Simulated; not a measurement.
# Li on Cu(111): change of the work function, part 3 of 4

How does Li on the fcc site change the work function of Cu(111) as the layer fills?

Plane-wave DFT, PBE, built-in PAW.

So far, work function, upper face (eV): step 2 (the clean slab) 4.79; step 3 (37 atoms, coverage 0.111 ML, cell 3x3) 2.95.

### Step 4. Adsorbate added, k-mesh 6×6×1, coverage 0.25 ML

System of this step: Li/Cu(111). The cell holds 17 atoms: 16 Cu and 1 Li. Cell: a = 5.105 Å, b = 5.105 Å, c = 26.489 Å, α = 90.0°, β = 90.0°, γ = 60.0°. Vacuum lies along c.

Another coverage, to see how the dipoles act on each other as their distance changes.

File input.yaml:

```yaml
crystal:
  lattice:
    - [5.1053109602, 1.0e-10, 0.0]
    - [2.5526554801, 4.4213289858, 0.0]
    - [0.0, 0.0, 26.4886970061]
  atoms:
    - { symbol: Cu, position: [0.0, 0.0, 0.3397675619] }
    - { symbol: Cu, position: [0.1666666667, 0.1666666667, 0.4184514803] }
    - { symbol: Cu, position: [0.3333333333, 0.3333333333, 0.4971353986] }
    - { symbol: Cu, position: [0.0, 0.0, 0.5758193169] }
    - { symbol: Cu, position: [0.0, 0.5, 0.3397675619] }
    - { symbol: Cu, position: [0.1666666667, 0.6666666667, 0.4184514803] }
    - { symbol: Cu, position: [0.3333333333, 0.8333333333, 0.4971353986] }
    - { symbol: Cu, position: [0.0, 0.5, 0.5758193169] }
    - { symbol: Cu, position: [0.5, 0.0, 0.3397675619] }
    - { symbol: Cu, position: [0.6666666667, 0.1666666667, 0.4184514803] }
    - { symbol: Cu, position: [0.8333333333, 0.3333333333, 0.4971353986] }
    - { symbol: Cu, position: [0.5, 0.0, 0.5758193169] }
    - { symbol: Cu, position: [0.5, 0.5, 0.3397675619] }
    - { symbol: Cu, position: [0.6666666667, 0.6666666667, 0.4184514803] }
    - { symbol: Cu, position: [0.8333333333, 0.8333333333, 0.4971353986] }
    - { symbol: Cu, position: [0.5, 0.5, 0.5758193169] }
    - { symbol: Li, position: [0.1666666667, 0.1666666667, 0.6602324381] }
kpoints:
  mp_grid: { grid: [6, 6, 1] }
hamiltonian:
  xc: pbe
scf:
  occupations: { method: fermi_dirac, width: 0.1 }
  convergence: { dr2_threshold: 1.0e-08 }
efield:
  axis: 3
  dipole_correction: true
  ramp_position: 0.97
  ramp_width: 0.06
relax:
  f_tol: 0.02
  max_steps: 60
  constraints: [{ sites: [0, 1, 4, 5, 8, 9, 12, 13] }]
output:
  dos: { projected: true, e_range: [-8, 4] }
  write_potential: true
  write_density: true
  volumetric_format: npy
  elf: true
```

Launch:

```bash
$ dft run input.yaml --threads 4 --pin off --max-ram 16384MiB --backend cpu --events-out ev --progress --plain --runs-dir out
```

Numbers of over 12 decimals in the logs are rounded to 6 here.

The program printed:

```text
[...]
Crystal: 17 atoms, lattice volume = 597.910 Å³
Basis set: ecut = 420 eV, 11771 PW (Γ), exchange–correlation on 72×72×360 points (8 copies of the dense FFT grid, shifted against one another)
Bands: 185, of which v1, the nominal top of the filled ones, is band 154 counted from 1 (153 counted from 0)
Symmetry: 6 space group operations
[...]
k-points: 7 of 36 (time reversal used)
[...]
SCF iter   1: F=—  HF=-106204.399022 eV  |F-HF|=—  |Δ(HF+E_count)|=         —  Δρ=5.07e-3  dr2=5.13e0  ethr=1.77e-3  p=0.465 e·Å  D=1.41e-1 V/Å  ΔV_dip=-3.72 eV  dr2_dipole=3.11e0  V_vac-E_F(+/−)=1.14/4.86 eV  ⟨swp⟩=6.4  Hψ=5137  notcnv=0  defer=84
[...]
SCF iter  14: F=-106204.244366 eV  HF=-106204.244366 eV  |F-HF|=2.49e-8  |Δ(HF+E_count)|=   6.25e-8  Δρ=1.03e-6  dr2=4.94e-9  ethr=3.26e-12  p=0.353 e·Å  D=1.07e-1 V/Å  ΔV_dip=-2.83 eV  dr2_dipole=9.35e-11  V_vac-E_F(+/−)=1.97/4.80 eV  ⟨swp⟩=16.6  Hψ=10308  notcnv=0
SCF 1 converged in 14 iterations: F = -106204.244366 eV  dr2 = 4.94e-9
[...]
relax step   1: F+E_penalty+E_count = -106204.24436601 eV  Δ(F+E_penalty+E_count) = +0.000e0 eV  max|allowed force component| = 4.865e-1 eV/Å  Δτ_max = 0.0000 Å  (14 SCF iters, accepted)
[...]
SCF iter   1: F=—  HF=-106204.307970 eV  |F-HF|=—  |Δ(HF+E_count)|=         —  Δρ=1.82e-3  dr2=1.09e-1  ethr=2.39e-5  p=0.353 e·Å  D=1.07e-1 V/Å  ΔV_dip=-2.83 eV  dr2_dipole=2.91e-2  V_vac-E_F(+/−)=1.99/4.82 eV  ⟨swp⟩=2.0  Hψ=4160  notcnv=0  defer=109
[...]
eigensolver tolerance schedule calibrated: the retry pair's looser diagonalisation under-reported the residual by θ = 0.32 (0.15/decade); ethr = c·dr2/N_el runs at the constant in force after the calibration composes with the one it found (an armed cap, an earlier calibration), c = 4.3e-2
[...]
SCF iter   2: F=—  HF=-106204.307181 eV  |F-HF|=—  |Δ(HF+E_count)|=   7.89e-4  Δρ=2.15e-3  dr2=2.64e-2  ethr=1.51e-5  p=0.352 e·Å  D=1.07e-1 V/Å  ΔV_dip=-2.82 eV  dr2_dipole=2.04e-4  V_vac-E_F(+/−)=1.98/4.80 eV  ⟨swp⟩=2.6  Hψ=1930  notcnv=0  defer=109
[...]
SCF iter  12: F=-106204.302482 eV  HF=-106204.302482 eV  |F-HF|=3.01e-9  |Δ(HF+E_count)|=   8.42e-8  Δρ=1.07e-6  dr2=7.08e-9  ethr=1.39e-12  p=0.347 e·Å  D=1.05e-1 V/Å  ΔV_dip=-2.78 eV  dr2_dipole=2.85e-11  V_vac-E_F(+/−)=2.02/4.80 eV  ⟨swp⟩=14.0  Hψ=9091  notcnv=0
SCF 2 converged in 12 iterations: F = -106204.302482 eV  dr2 = 7.08e-9
relax step   2: F+E_penalty+E_count = -106204.30248243 eV  Δ(F+E_penalty+E_count) = -5.812e-2 eV  max|allowed force component| = 2.210e-1 eV/Å  Δτ_max = 0.1991 Å  (12 SCF iters, accepted)
SCF iter   1: F=—  HF=-106204.310981 eV  |F-HF|=—  |Δ(HF+E_count)|=         —  Δρ=1.03e-3  dr2=3.08e-3  ethr=9.90e-6  p=0.347 e·Å  D=1.05e-1 V/Å  ΔV_dip=-2.78 eV  dr2_dipole=1.19e-5  V_vac-E_F(+/−)=2.02/4.80 eV  ⟨swp⟩=3.0  Hψ=2759  notcnv=0  defer=121
[...]
SCF iter  10: F=-106204.309349 eV  HF=-106204.309349 eV  |F-HF|=2.19e-8  |Δ(HF+E_count)|=   2.72e-8  Δρ=1.06e-6  dr2=5.81e-9  ethr=3.26e-12  p=0.345 e·Å  D=1.05e-1 V/Å  ΔV_dip=-2.77 eV  dr2_dipole=1.32e-9  V_vac-E_F(+/−)=2.03/4.80 eV  ⟨swp⟩=13.1  Hψ=9239  notcnv=0
SCF 3 converged in 10 iterations: F = -106204.309349 eV  dr2 = 5.81e-9
relax step   3: F+E_penalty+E_count = -106204.30934884 eV  Δ(F+E_penalty+E_count) = -6.866e-3 eV  max|allowed force component| = 1.349e-1 eV/Å  Δτ_max = 0.0265 Å  (10 SCF iters, accepted)
SCF iter   1: F=—  HF=-106204.318532 eV  |F-HF|=—  |Δ(HF+E_count)|=         —  Δρ=1.78e-3  dr2=9.22e-3  ethr=2.77e-5  p=0.345 e·Å  D=1.05e-1 V/Å  ΔV_dip=-2.77 eV  dr2_dipole=5.85e-5  V_vac-E_F(+/−)=2.03/4.80 eV  ⟨swp⟩=3.0  Hψ=2782  notcnv=0  defer=119
[...]
SCF iter  11: F=-106204.313916 eV  HF=-106204.313916 eV  |F-HF|=3.31e-8  |Δ(HF+E_count)|=   3.55e-8  Δρ=6.81e-7  dr2=1.78e-9  ethr=3.26e-12  p=0.344 e·Å  D=1.04e-1 V/Å  ΔV_dip=-2.76 eV  dr2_dipole=7.63e-11  V_vac-E_F(+/−)=2.04/4.80 eV  ⟨swp⟩=8.4  Hψ=7750  notcnv=0
SCF 4 converged in 11 iterations: F = -106204.313916 eV  dr2 = 1.78e-9
[...]
relax step   4: F+E_penalty+E_count = -106204.31391646 eV  Δ(F+E_penalty+E_count) = -4.568e-3 eV  max|allowed force component| = 7.698e-3 eV/Å  Δτ_max = 0.0491 Å  (11 SCF iters, accepted)
[...]
WARN: The output density's exchange-correlation potential varies sharply where the density is thin. Do not read a vacuum level from v_tot or v_xc, or from such a field of the output density. On a cell that repeats whose density bears no net charge and no dipole along the vacuum's axis use v_es (v_loc + v_h of the components); under efield.dipole_correction with no amplitude use v_es + v_field, which holds any externa [...]
SCF converged after 11 iterations
Free energy (F): -106204.313916 eV
[...]
Internal energy: -106204.101037 eV  (E = F + TS)
E sigma→0 (E₀):  -106204.207477 eV
Entropy (-TS):   -0.212879 eV (-12.522 meV/atom)
Fermi energy:    3.180659 eV
Dipole field:    D = 0.104066 V/Å  (p = 0.343860 e·Å, saw-weighted, corrected)
Work function:   Φ+ = 2.0409 eV   Φ− = 4.7974 eV
[...]
--- Forces (eV/Å), atoms counted from 1 ---
  atom   1  Cu    -0.00297861    -0.00171970     0.00390173
  atom   2  Cu     0.00000000    -0.00000000     0.04792996
  atom   3  Cu     0.00194045     0.00112032    -0.00342904
  atom   4  Cu    -0.00666624    -0.00384876     0.00193184
  atom   5  Cu    -0.00000000     0.00343940     0.00390173
  atom   6  Cu     0.02416731    -0.01395300    -0.01862516
  atom   7  Cu     0.00000000    -0.00224064    -0.00342904
  atom   8  Cu    -0.00000000     0.00769751     0.00193184
  atom   9  Cu     0.00297861    -0.00171970     0.00390173
  atom  10  Cu    -0.00000000     0.02790600    -0.01862516
  atom  11  Cu    -0.00194045     0.00112032    -0.00342904
  atom  12  Cu     0.00666624    -0.00384876     0.00193184
  atom  13  Cu    -0.00000000    -0.00000000     0.00189726
  atom  14  Cu    -0.02416731    -0.01395300    -0.01862516
  atom  15  Cu     0.00000000     0.00000000    -0.00221952
  atom  16  Cu     0.00000000     0.00000000     0.00588281
  atom  17  Li     0.00000000     0.00000000    -0.00483469
  max |Σ_I F_I| component: 6.08e-6 eV/Å
--- Band table (eV; the first three rows and the last of 7) ---
  k-point 0: bands = [... 150 lower, 2.8407, 2.8508, 2.8508, 3.7664, 3.8519, 3.8519, 4.0337, 4.3982, ... 27 higher]
  k-point 1: bands = [... 150 lower, 2.4580, 2.9332, 2.9391, 3.0859, 3.5599, 3.5967, 3.7196, 4.2548, ... 27 higher]
  k-point 2: bands = [... 150 lower, 2.5650, 2.6768, 2.9988, 2.9994, 3.5333, 3.5371, 4.0412, 4.6629, ... 27 higher]
  k-point 6: bands = [... 150 lower, 1.5210, 2.3129, 2.3189, 2.3312, 4.0585, 4.1280, 4.1306, 5.4878, ... 27 higher]
--- Relaxed structure (4 steps of the walk, 4 accepted, 0 SCFs on fresh bases) ---
  F+E_penalty+E_count = -106204.31391646 eV   max|allowed force component| = 7.698e-3 eV/Å
  atoms:
[...]
- { symbol: Cu, position: [0.166667, 0.166667, 0.4184514803] }
    - { symbol: Cu, position: [0.334219, 0.334219, 0.497251] }
    - { symbol: Cu, position: [-0.00129983, -0.00129983, 0.575177] }
    - { symbol: Cu, position: [0.0, 0.5, 0.3397675619] }
    - { symbol: Cu, position: [0.166667, 0.666667, 0.4184514803] }
    - { symbol: Cu, position: [0.334219, 0.831561, 0.497251] }
    - { symbol: Cu, position: [-0.00129983, 0.502600, 0.575177] }
    - { symbol: Cu, position: [0.500000, -1.7959490104087922e-17, 0.3397675619] }
    - { symbol: Cu, position: [0.666667, 0.166667, 0.4184514803] }
    - { symbol: Cu, position: [0.831561, 0.334219, 0.497251] }
    - { symbol: Cu, position: [0.502600, -0.00129983, 0.575177] }
    - { symbol: Cu, position: [0.500000, 0.500000, 0.3397675619] }
    - { symbol: Cu, position: [0.666667, 0.666667, 0.4184514803] }
    - { symbol: Cu, position: [0.833333, 0.833333, 0.496268] }
    - { symbol: Cu, position: [0.500000, 0.500000, 0.579594] }
    - { symbol: Li, position: [0.166667, 0.166667, 0.652035] }
```

It took 2 min on 4 threads of Arm Neoverse V2, shared host; peak memory 2.7 GiB.

Step by step:

```csv
step,energy less that of the first step (eV),largest force component (eV/Å)
1,0.0000,0.4865
2,-0.0581,0.2210
3,-0.0650,0.1349
4,-0.0696,0.0077
```

The run keeps the 6 symmetry operations that it works with, so distortions that break them were not tested.

The atoms that moved most (Å):

```csv
atom,dx,dy,dz,length
Li17,0.000,0.000,-0.217,0.217
Cu16,0.000,0.000,0.100,0.100
Cu15,0.000,0.000,-0.023,0.023
Cu4,-0.010,-0.006,-0.017,0.021
Cu12,0.010,-0.006,-0.017,0.021
Cu8,0.000,0.011,-0.017,0.021
Cu11,-0.007,0.004,0.003,0.008
Cu3,0.007,0.004,0.003,0.008
```

Final coordinates:

```xyz
17
Lattice="5.1053 0.0000 0.0000 2.5527 4.4213 0.0000 0.0000 0.0000 26.4887" Properties=species:S:1:pos:R:3
Cu    0.0000    0.0000    9.0000
Cu    1.2763    0.7369   11.0842
Cu    2.5594    1.4777   13.1715
Cu   -0.0100   -0.0057   15.2357
Cu    1.2763    2.2107    9.0000
Cu    2.5527    2.9476   11.0842
Cu    3.8290    3.6766   13.1715
Cu    1.2763    2.2222   15.2357
Cu    2.5527    0.0000    9.0000
Cu    3.8290    0.7369   11.0842
Cu    5.0985    1.4777   13.1715
Cu    2.5626   -0.0057   15.2357
Cu    3.8290    2.2107    9.0000
Cu    5.1053    2.9476   11.0842
Cu    6.3816    3.6844   13.1455
Cu    3.8290    2.2107   15.3527
Li    1.2763    0.7369   17.2715
```

Numbers from this step:

```
energy at zero smearing        : -106204.2075 eV
work function, upper face      : 2.041 eV
work function, lower face      : 4.797 eV
dipole along the normal        : 0.3439 e·Å
step between the vacuum levels : -2.757 eV
```

The density of states has structure finer than the step of the table below, so its rows give means over 0.5 eV, whole bins alone (the curve runs from -8 to 1.98 eV). Peaks (eV: height): -3.10: 67.5, -2.89: 91.8, -2.83: 99.2, -2.74: 98.6, -2.41: 86.4, -2.05: 82.1, -1.65: 105.

The density of states by energy, zero at the Fermi level; means over each step:

energy (eV), density of states (states/eV a cell) and a bar:
```
     -7.5          2 
     -7.0          2 
     -6.5          3 
     -6.0          3 
     -5.5          5 ##
     -5.0         10 ####
     -4.5         18 ########
     -4.0         31 ##############
     -3.5         35 ################
     -3.0         65 ##############################
     -2.5         51 #######################
     -2.0         64 #############################
     -1.5         45 #####################
     -1.0          7 ##
     -0.5          6 ##
      0.0          6 ##
      0.5          6 ##
      1.0          5 #
      1.5          7 ##
```

Projected DOS per atom over height of the atomic layer and energy from the Fermi level. Layers: Cu4 Cu4 Cu4 Cu4 Li from below.

Ten even steps from '_' (0.00 states/eV) to '@' (5.21 states/eV), each cell a mean:
```
________..
________..
__________
__________
__________
__________
__________
------::__
@@%%%%%%__
##++++##__
@@****@@__
==++++**__
------==__
::====::__
..::::..__
__....____
__________
__________
__________
__________
__________
__________
```
Columns: height of the atomic layer (Å) from 9 to 17.3; rows upwards: energy from the Fermi level (eV) from -7.96 to 1.95.

Valence density in the ca plane at fractional y = 0.167, with atoms of Cu and Li within 0.2 Å of it. It is the smooth field of the valence electrons, not physical close to the nuclei.

Values in e/Å³, 8 rows by 16 columns, each cell a mean:
```
 1  1  0  0  1  1  1  1  0  0  0  0  0  0  0  0
 0  0  2  2  0  0  0  0  0  0  0  0  0  0  0  0
 0  0 15 14  0  0  0  0  0  0  0  0  0  0  0  0
 0  0  3  2  0  0  0  0  0  0  0  0  0  0  0  0
 1  1  0  0  1  1  1  1  0  0  0  0  0  0  0  0
 0  0  2  2  0  0  0  0  0  0  0  0  0  0  0  0
 0  0 15 14  0  0  0  0  1  3  0  0  0  0  0  0
 0  0  3  2  0  0  0  0  0  0  0  0  0  0  0  0
```
Columns run along c (16.0 Å, from fractional 0.31 to 0.92 of the cell), rows up along a (5.1 Å). Atoms in or near the plane, at fractional coordinates: Cu at (0.42, 0.17), Cu at (0.42, 0.67), Li at (0.65, 0.17).

ELF in the ca plane at fractional y = 0.167, with atoms of Cu and Li within 0.2 Å of it. It is the smooth field of the valence electrons, not physical close to the nuclei.

Ten even steps from '0' (0.00 × 1e-1) to '9' (9.86 × 1e-1), each cell a mean:
```
11111222222111112111122320001100000000000000
11111221122211112111112332221100000000000000
11112212211211112211122232211100000000000000
22222124531222222222222222111000000000000000
22222126841222222222222222111000000000000000
22222124421222222222222222211000000000000000
11112211111211112111122332221100000000000000
11111222222111112111112332211100000000000000
11111221122211112111123310000000000000000000
11112212211211112211123101000000000000000000
22222124531222222222232168500000000000000000
22222126841222222222332199800000000000000000
22222124421222222222232058400000000000000000
11112211111211112211123100000000000000000000
```
Columns run along c (16.0 Å, from fractional 0.31 to 0.92 of the cell), rows up along a (5.1 Å). Atoms in or near the plane, at fractional coordinates: Cu at (0.42, 0.17), Cu at (0.42, 0.67), Li at (0.65, 0.17).

Electrostatic potential energy in the ca plane at fractional y = 0.167, with atoms of Cu and Li within 0.2 Å of it. With pseudopotentials it is smooth inside the atoms' cores, unlike the true potential.

Values in eV, 8 rows by 16 columns, each cell a mean:
```
-10  -6   2   3  -6  -9  -5 -10   5   4   5   6   6   6   6   6
  0   0 -14 -13   0  -1   2   0   6   6   6   6   6   6   6   6
  4   3 -27 -27   3   5   5   5   7   7   6   6   6   6   6   6
 -1   0 -14 -14   1   0   2   0   6   6   6   6   6   6   6   6
-10  -6   2   3  -6  -9  -5 -10   5   4   5   6   6   6   6   6
  0   0 -14 -13   0   0   2   0  -1  -6   3   5   6   6   6   6
  4   3 -27 -27   4   5   5   4 -11 -21   2   5   6   6   6   6
 -1   0 -14 -14   1   1   2   0  -2  -7   3   5   6   6   6   6
```
Columns run along c (16.0 Å, from fractional 0.31 to 0.92 of the cell; values clipped at the 3rd and 97th percentile), rows up along a (5.1 Å). Atoms in or near the plane, at fractional coordinates: Cu at (0.42, 0.17), Cu at (0.42, 0.67), Li at (0.65, 0.17).

The relaxation took 4 steps and lowered the energy by 0.070 eV; the largest force on the free atoms ends at 0.0077 eV/Å.

By hand: a sheet of dipoles makes a step −p/(ε₀A) in the electron's potential. With e/ε₀ = 180.95 V·Å, p = 0.3439 e·Å and A = 22.57 Å², that is −180.95 × (0.3439) / 22.57 = -2.757 eV, and the two vacuum levels of the run differ by -2.757 eV.

The covered face has 2.04 eV, -2.75 eV against the clean one; the bare back face has moved by +0.01 eV, a measure of how thin the slab is.

### Step 5. The covered slab, k-mesh 6×6×1, coverage 0.5 ML

System of this step: Li/Cu(111). The cell holds 18 atoms: 16 Cu and 2 Li. Its edges and angles: a = 5.105 Å, b = 5.105 Å, c = 26.489 Å, α = 90.0°, β = 90.0°, γ = 60.0°. Vacuum lies along c.

Another coverage, to see how the dipoles act on each other as their distance changes.

Changes to input.yaml since step 4:

```diff
@@ -23,2 +23,3 @@
     - { symbol: Li, position: [0.1666666667, 0.1666666667, 0.6602324381] }
+    - { symbol: Li, position: [0.6666666667, 0.1666666667, 0.6602324381] }
 kpoints:
```

The program printed:

```text
[...]
Crystal: 18 atoms, lattice volume = 597.910 Å³
Basis set: ecut = 420 eV, 11771 PW (Γ), exchange–correlation on 72×72×360 points (8 copies of the dense FFT grid, shifted against one another)
Bands: 186, of which v1, the nominal top of the filled ones, is band 155 counted from 1 (154 counted from 0)
Symmetry: 4 space group operations
[...]
- { symbol: Cu, position: [0.500000, 0.500000, 0.3397675619] }
    - { symbol: Cu, position: [0.666667, 0.666667, 0.4184514803] }
    - { symbol: Cu, position: [0.834750, 0.830500, 0.495998] }
    - { symbol: Cu, position: [0.503105, 0.493790, 0.582212] }
    - { symbol: Li, position: [0.244631, 0.010739, 0.651747] }
    - { symbol: Li, position: [0.744631, 0.010739, 0.651747] }
[key lines of the parts left out:]
SCF converged after 10 iterations
Free energy (F): -106408.941675 eV
Fermi energy:    3.102687 eV
Dipole field:    D = 0.077639 V/Å  (p = 0.256539 e·Å, saw-weighted, corrected)
Work function:   Φ+ = 2.7621 eV   Φ− = 4.8187 eV
```

Wall time 6.5 min (4 threads); peak memory 3.1 GiB.

(Continued in part 4 of 4.)

[Logs are printed without paths, hosts, clocks, repeated set-up lines and the standing remarks that a program may print on its own settings, such as how far it seeks lower states.]

[Hosts, paths, dates, database ids (printed as entryN), source tags and the programs' standing remarks are cut or masked in the printed files.]

[Maps of the electrostatic potential energy from the program leave out the sawtooth potential of an applied field or a dipole correction, so their vacuum need not be flat; planar profiles and work functions include it.]

[The density of states shown here was stored with 400 of the rows of the run's finer table, so its peaks can read low, often by over a quarter, or be missed, and its means over a window can be off by a tenth or more.]
